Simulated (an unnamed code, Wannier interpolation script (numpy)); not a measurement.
# Berry curvature and Hall response of 1T VSSe monolayer, part 3 of 3

Aim: the intrinsic anomalous Hall and Nernst conductivities of 1T VSSe monolayer, and how far they are converged.

unnamed code; PBE with U = 1 eV on V, plane waves, spinors with spin–orbit coupling; Wannier interpolation.

So far, Hall conductivity along the spin axis (e²/h): step 7 (interpolation on dense meshes) 0.251; step 8 (outer window [-14.76, 11.77] eV from the Fermi level, gauge tb …) 0.229.

## Step 9: Another try

Level of this step: Wannier interpolation of PBE+U plane-wave DFT on spinors with spin-orbit coupling, norm-conserving fully relativistic potentials; rigid bands, intrinsic parts; majority spin along the axis (Wannier interpolation script (numpy)).

One choice of the model is changed to see whether the results hang on it: neither subspace iterations nor spread descent (projections alone).

Contents of berry.in:

```
seed = w
model = projections
fermi_energy = 0.72486
temperature = 100
threads = 4
electrons = 17
moments = 0.000 -0.000 1.066  -0.000 0.000 -0.025  -0.000 0.000 -0.103
meshes = 60 60 1  125 125 1
reduce_mesh = true
outer_window = -14.04 12.18
frozen_window = -14.04 3.72
start = atomic
broadening = 0.2
spread_steps = 0
subspace_iterations = 0
bands_file = bands.tsv
path = 0 0 0  0.5 0 -0  0.33333333 0.33333333 0  0 0 0
check_window = 1.5
```

On the command line:

```bash
python berry.py berry.in
```

The log of the run:

```text
Wannier interpolation of Berry-phase quantities

 bands 68, functions 28, k-points 25 (5 5 1), neighbours 8
 states in the outer window: 44 to 49; frozen: 22 to 25
 subspace: Omega_I = 35.4720 A^2 [...]; least singular value of the projections 2.71e-01; [...]; share on the trial orbitals 0.9913
 total spread 47.2840 A^2
   n      centre (A)                     spread (A^2)
   1    0.0000    0.0000    8.0166     5.1419
   2    0.0000    0.0000    7.9722     5.4007
   3    0.0000    0.0000    8.1153     0.8795
   4    0.0000    0.0000    8.1105     1.0759
   5    0.0000   -0.0039    8.0984     0.9274
   6    0.0000   -0.0016    8.1013     0.9882
[...]
sums are averaged over 6 operations of the point group (3 with time reversal)
 Fermi level of the model for 17 electrons at 100 K: 0.8058 eV (+81 meV from the typed one)

 bands on the path within 1.5 eV of the Fermi level: miss against the run's own, r.m.s. 12.5 meV, largest 66 meV (548 levels)
 model ready after 1 s

 anomalous Hall conductivity at the Fermi level (S/cm)
   mesh            T = 0: yz          zx          xy    |  T: yz          zx          xy       seconds   points summed
   60   60    1          0.0         0.0        27.2  |         0.0         0.0        43.2       1.5      3600
  125  125    1          0.0         0.0        49.0  |         0.0         0.0        53.7       1.2      2925
 mesh 60 60 1: spin Hall z:xy x:yz y:zx      29.8      -1.8      -2.7; orbital    -926.5      14.2     917.9; Nernst   0.000   0.000   0.155
 mesh 125 125 1: spin Hall z:xy x:yz y:zx      30.0      -1.8      -2.5; orbital    -927.6      14.3     919.2; Nernst   0.000   0.000  -0.051
 largest part removed by the averaging on the shifted mesh 60 60 1 (noise of model and mesh): ahc 0, shc 19, ohc 6

 at the Fermi level, T = 100 K: states below 17.001, density of states 1.047 /eV a cell
 anomalous Nernst conductivity yz zx xy (A/(m K)):     0.000     0.000    -0.051
 plasma energies xx yy zz (eV):    1.249    1.249    0.000
 spin moment of the model (muB):    0.000    0.000    1.005
 orbital moment about the atoms (muB):   0.0000   0.0000  -0.0183
 spin Hall conductivity ((hbar/e) S/cm); rows current, columns field
   x       -46.5        0.0        0.0
             0.0       46.5       -1.8
             0.0        2.5        0.0
   y         0.0       46.5        1.8
            46.5        0.0        0.0
            -2.5        0.0        0.0
   z         0.0       30.0        0.0
           -30.0        0.0        0.0
             0.0        0.0        0.0
 orbital (atom-centred) Hall conductivity ((hbar/e) S/cm); rows current, columns field
   x        27.3        0.0        0.0
             0.0      -27.3       14.3
             0.0     -919.2        0.0
   y         0.0      -27.3      -14.3
           -27.3        0.0        0.0
           919.2        0.0        0.0
   z         0.0     -927.6        0.0
           927.6        0.0        0.0
             0.0        0.0        0.0
 Berry curvature dipole D_ab:   0.0000   0.0024   0.0000  -0.0024   0.0000   0.0000   0.0000   0.0000   0.0000

[...]
done after 3 s
```

It took 3.9 s on 4 threads of Arm Neoverse V1, shared host; peak memory 0.13 GiB.

Numbers from this step:

| Item | Value |
| --- | --- |
| gauge-invariant spread | 35.47 Å² |
| miss along the path near the Fermi energy, r.m.s. | 0.01251 eV |
| miss along the path near the Fermi energy, largest | 0.06599 eV |
| total spread | 47.28 Å² |

On the same mesh the Hall value goes from 0.271 to 0.223 e²/h, a change of 18 %, so this choice matters. The Nernst value goes from -0.071 to -0.082 nA/K.

## Step 10: A changed input

One choice of the model is changed to see whether the results hang on it: a higher frozen window.

berry.in, as its differences from that of step 9:

```diff
@@ -10,7 +10,7 @@
 outer_window = -14.04 12.18
-frozen_window = -14.04 3.72
+subspace_iterations = 15
+spread_steps = 150
 start = atomic
 broadening = 0.2
-spread_steps = 0
-subspace_iterations = 0
+frozen_window = -14.04 5.10
 bands_file = bands.tsv
```

On the command line:

```bash
python berry.py berry.in
```

The log of the run:

```text
Wannier interpolation of Berry-phase quantities

 bands 68, functions 28, k-points 25 (5 5 1), neighbours 8
 states in the outer window: 44 to 49; frozen: 26 to 27
 subspace: Omega_I = 33.3041 A^2 after 15 iterations; least singular value of the projections 2.24e-01; spread descent 104 steps; share on the trial orbitals 0.9709
 total spread 41.4417 A^2
   n      centre (A)                     spread (A^2)
   1    0.0000   -0.0095    7.3685     4.9627
   2    0.0000    0.0080    7.3688     4.9622
   3    0.0000   -0.0003    8.1273     0.9627
   4    0.0000   -0.0016    8.1330     1.2264
   5    0.0000   -0.0082    8.1030     0.8965
   6    0.0000   -0.0100    8.1032     1.0127
[...]
sums are averaged over 6 operations of the point group (3 with time reversal)
 Fermi level of the model for 17 electrons at 100 K: 0.8049 eV (+80 meV from the typed one)

 bands on the path within 1.5 eV of the Fermi level: miss against the run's own, r.m.s. 19.8 meV, largest 134 meV (548 levels)
 model ready after 3 s

 anomalous Hall conductivity at the Fermi level (S/cm)
   mesh            T = 0: yz          zx          xy    |  T: yz          zx          xy       seconds   points summed
   60   60    1          0.0         0.0        31.3  |         0.0         0.0        48.3       1.5      3600
  125  125    1          0.0         0.0        59.2  |         0.0         0.0        65.6       1.2      2925
 mesh 60 60 1: spin Hall z:xy x:yz y:zx      32.4      -1.6      -3.5; orbital    -899.5      44.2     895.4; Nernst   0.000   0.000   0.006
 mesh 125 125 1: spin Hall z:xy x:yz y:zx      32.5      -1.6      -3.7; orbital    -899.7      44.3     896.1; Nernst   0.000   0.000  -0.034
 largest part removed by the averaging on the shifted mesh 60 60 1 (noise of model and mesh): ahc 0, shc 18, ohc 11

 at the Fermi level, T = 100 K: states below 17.002, density of states 1.137 /eV a cell
 anomalous Nernst conductivity yz zx xy (A/(m K)):     0.000     0.000    -0.034
 plasma energies xx yy zz (eV):    1.304    1.304    0.000
 spin moment of the model (muB):    0.000    0.000    1.004
 orbital moment about the atoms (muB):   0.0000   0.0000  -0.0186
 spin Hall conductivity ((hbar/e) S/cm); rows current, columns field
   x       -45.7        0.0        0.0
             0.0       45.7       -1.6
             0.0        3.7        0.0
   y         0.0       45.7        1.6
            45.7        0.0        0.0
            -3.7        0.0        0.0
   z         0.0       32.5        0.0
           -32.5        0.0        0.0
             0.0        0.0        0.0
 orbital (atom-centred) Hall conductivity ((hbar/e) S/cm); rows current, columns field
   x        33.3        0.0        0.0
             0.0      -33.3       44.3
             0.0     -896.1        0.0
   y         0.0      -33.3      -44.3
           -33.3        0.0        0.0
           896.1        0.0        0.0
   z         0.0     -899.7        0.0
           899.7        0.0        0.0
             0.0        0.0        0.0
 Berry curvature dipole D_ab:   0.0000   0.0025   0.0000  -0.0025   0.0000   0.0000   0.0000   0.0000   0.0000

[...]
done after 6 s
```

It took 6.4 s on 4 threads; peak memory 0.13 GiB.

Read from the output:

* gauge-invariant spread: 33.30 Å²
* miss along the path near the Fermi energy, r.m.s.: 0.01977 eV
* miss along the path near the Fermi energy, largest: 0.1339 eV
* total spread: 41.44 Å²

On the same mesh the Hall value goes from 0.271 to 0.272 e²/h, a change of 0.32 %, so on this mesh it hardly hangs on this choice. The Nernst value goes from -0.071 to -0.055 nA/K.

## Step 11: Size in conductance quanta

The log gives 60.5 S/cm for a cell 16.06 Å high. A sheet's conductance is that value times the height: 60.5 S/cm × 16.06×10⁻⁸ cm = 0.971×10⁻⁵ S. One quantum is e²/h = 3.874×10⁻⁵ S, so the sheet carries 0.251 e²/h, whatever the vacuum.

## Step 12: Results

* state: ferromagnetic
* anomalous Hall conductivity at 100 K, σ_xy: 0.251 e²/h
* anomalous Nernst conductivity at 100 K: 0.022 nA/K, in doubt
* spin Hall conductivity z:xy (spin:current,field) at 100 K: 0.138 (hbar/e) e²/h
* Wannier functions: 28, miss along the path 11 meV r.m.s. near the Fermi energy

In words: At 100 K the intrinsic Hall conductivity of the sheet is 0.251 e²/h. The spin Hall conductivity z:xy is 0.138 (hbar/e) e²/h. Two sets of Wannier functions give Hall values 15 % apart on the same mesh. In doubt: the Nernst value (not converged in the mesh). A shift of the Fermi energy by ±0.1 eV moves the largest component between 0.251 and 0.574 e²/h, so doping, disorder or another functional can change it much. The curvature on the map reaches about 148 Å². In the results only the spin Hall component with the spin along the moments is given; where spin–orbit splittings are small, it also hangs on the damping of close pairs (0.02 eV here). Only the intrinsic part is computed; wherever there are carriers, scattering adds side-jump and skew parts of either sign. The typed magnetic state was kept; it was not shown to be the lowest, and a real sample may order otherwise.

[Logs and program files are shortened in this print: banners, set-up blocks, solver, clock and traceback lines can be left out without a mark of their own.]

[Logs are printed without paths, hosts, clocks, repeated set-up lines and the standing remarks that a program may print on its own settings, such as how far it seeks lower states.]

[Hosts, paths, dates, database ids (printed as entryN), source tags and the programs' standing remarks are cut or masked in the printed files.]

[Where a cell is said to come from a database of computed structures, the database is the Materials Project.]

[Lattice constants of own cells that a recipe calls measured were typed without a cited source.]
